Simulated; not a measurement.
Entries from a set of simulations; values are calculated unless marked as measured.

```cif
data_crco4
_symmetry_space_group_name_H-M 'P 1'
_symmetry_Int_Tables_number 1
_cell_length_a 5.0200
_cell_length_b 2.5100
_cell_length_c 25.1424
_cell_angle_alpha 90.000
_cell_angle_beta 90.000
_cell_angle_gamma 60.000
_cell_volume 274.36
loop_
_atom_site_label
_atom_site_type_symbol
_atom_site_fract_x
_atom_site_fract_y
_atom_site_fract_z
_atom_site_occupancy
Co1 Co 0.00000 0.00000 0.33807 1
Co2 Co 0.50000 0.00000 0.33807 1
Co3 Co 0.33333 0.66667 0.41904 1
Co4 Co 0.83333 0.66667 0.41904 1
Co5 Co 0.99954 0.00076 0.49870 1
Co6 Co 0.49948 0.00083 0.49870 1
Co7 Co 0.33312 0.66714 0.57963 1
Co8 Co 0.83306 0.66720 0.57963 1
Cr9 Cr 0.99977 0.00049 0.65663 1
Cr10 Cr 0.49977 0.00048 0.65664 1
_calc_subject 'Simulated STM of Cr monolayer on Co(0001), started antiferromagnetic'
_calc_method 'plane-wave DFT, PBE, built-in PAW; Tersoff-Hamann images (and 1 further level or step)'
_calc_program 'unnamed code'
_calc_settings_of_one_run 'cutoff 420 eV, 18×30×1 k-mesh, Fermi-Dirac occupations, smearing width 0.05 eV, collinear spin, surface Cr monolayer on Co(0001), started antiferromagnetic, biases (-0.1, -0.5, -1, 0.1, 0.5, 1) V, heights (3, 5) Å, PAW set soft 2, starting moments 1.7 1.7 1.7 1.7 1.7 1.7 1.7 1.7 3 -3 μB'
_calc_cost '4 runs, 56 min in all on 4 threads of Arm Neoverse V1, shared host (the runs of this entry)'
_calc_notes 'The run is spin-polarised, with a total moment of 11.07 μB a cell (absolute 13.56). The program’s warnings: moment headroom below auto, published levels not confirmed and seeded moment not kept. Windows of 0.1 eV or less hold few states of the mesh, so their images are sensitive to sampling. The in-plane cell was held at the value typed in, not relaxed.'
_calc_work_function '5.29 eV'
_calc_filled_states_sample_bias_minus_0p1_v_setpoint_the_mean_density_at_3_a 'corrugation 0.0069 Å, too flat to name a site'
_calc_filled_states_sample_bias_minus_0p1_v_setpoint_the_mean_density_at_5_a 'corrugation 6.9e-4 Å, too flat to name a site'
_calc_filled_states_sample_bias_minus_0p5_v_setpoint_the_mean_density_at_3_a 'corrugation 0.0077 Å, too flat to name a site'
_calc_filled_states_sample_bias_minus_0p5_v_setpoint_the_mean_density_at_5_a 'corrugation 0.0010 Å, too flat to name a site'
_calc_filled_states_sample_bias_minus_1_v_setpoint_the_mean_density_at_3_a 'corrugation 0.024 Å, highest over Co'
_calc_filled_states_sample_bias_minus_1_v_setpoint_the_mean_density_at_5_a 'corrugation 0.0017 Å, too flat to name a site'
_calc_empty_states_sample_bias_plus_0p1_v_setpoint_the_mean_density_at_3_a 'corrugation 0.013 Å, highest over Cr'
_calc_empty_states_sample_bias_plus_0p1_v_setpoint_the_mean_density_at_5_a 'corrugation 6.3e-4 Å, too flat to name a site'
_calc_empty_states_sample_bias_plus_0p5_v_setpoint_the_mean_density_at_3_a 'corrugation 0.024 Å, highest over Cr'
_calc_empty_states_sample_bias_plus_0p5_v_setpoint_the_mean_density_at_5_a 'corrugation 0.0012 Å, too flat to name a site'
_calc_empty_states_sample_bias_plus_1_v_setpoint_the_mean_density_at_3_a 'corrugation 0.049 Å, highest over Cr'
_calc_empty_states_sample_bias_plus_1_v_setpoint_the_mean_density_at_5_a 'corrugation 0.0036 Å, too flat to name a site'
```

[Logs are printed without paths, hosts, clocks, repeated set-up lines and the standing remarks that a program may print on its own settings, such as how far it seeks lower states.]

[Hosts, paths, dates, database ids (printed as entryN), source tags and the programs' standing remarks are cut or masked in the printed files.]
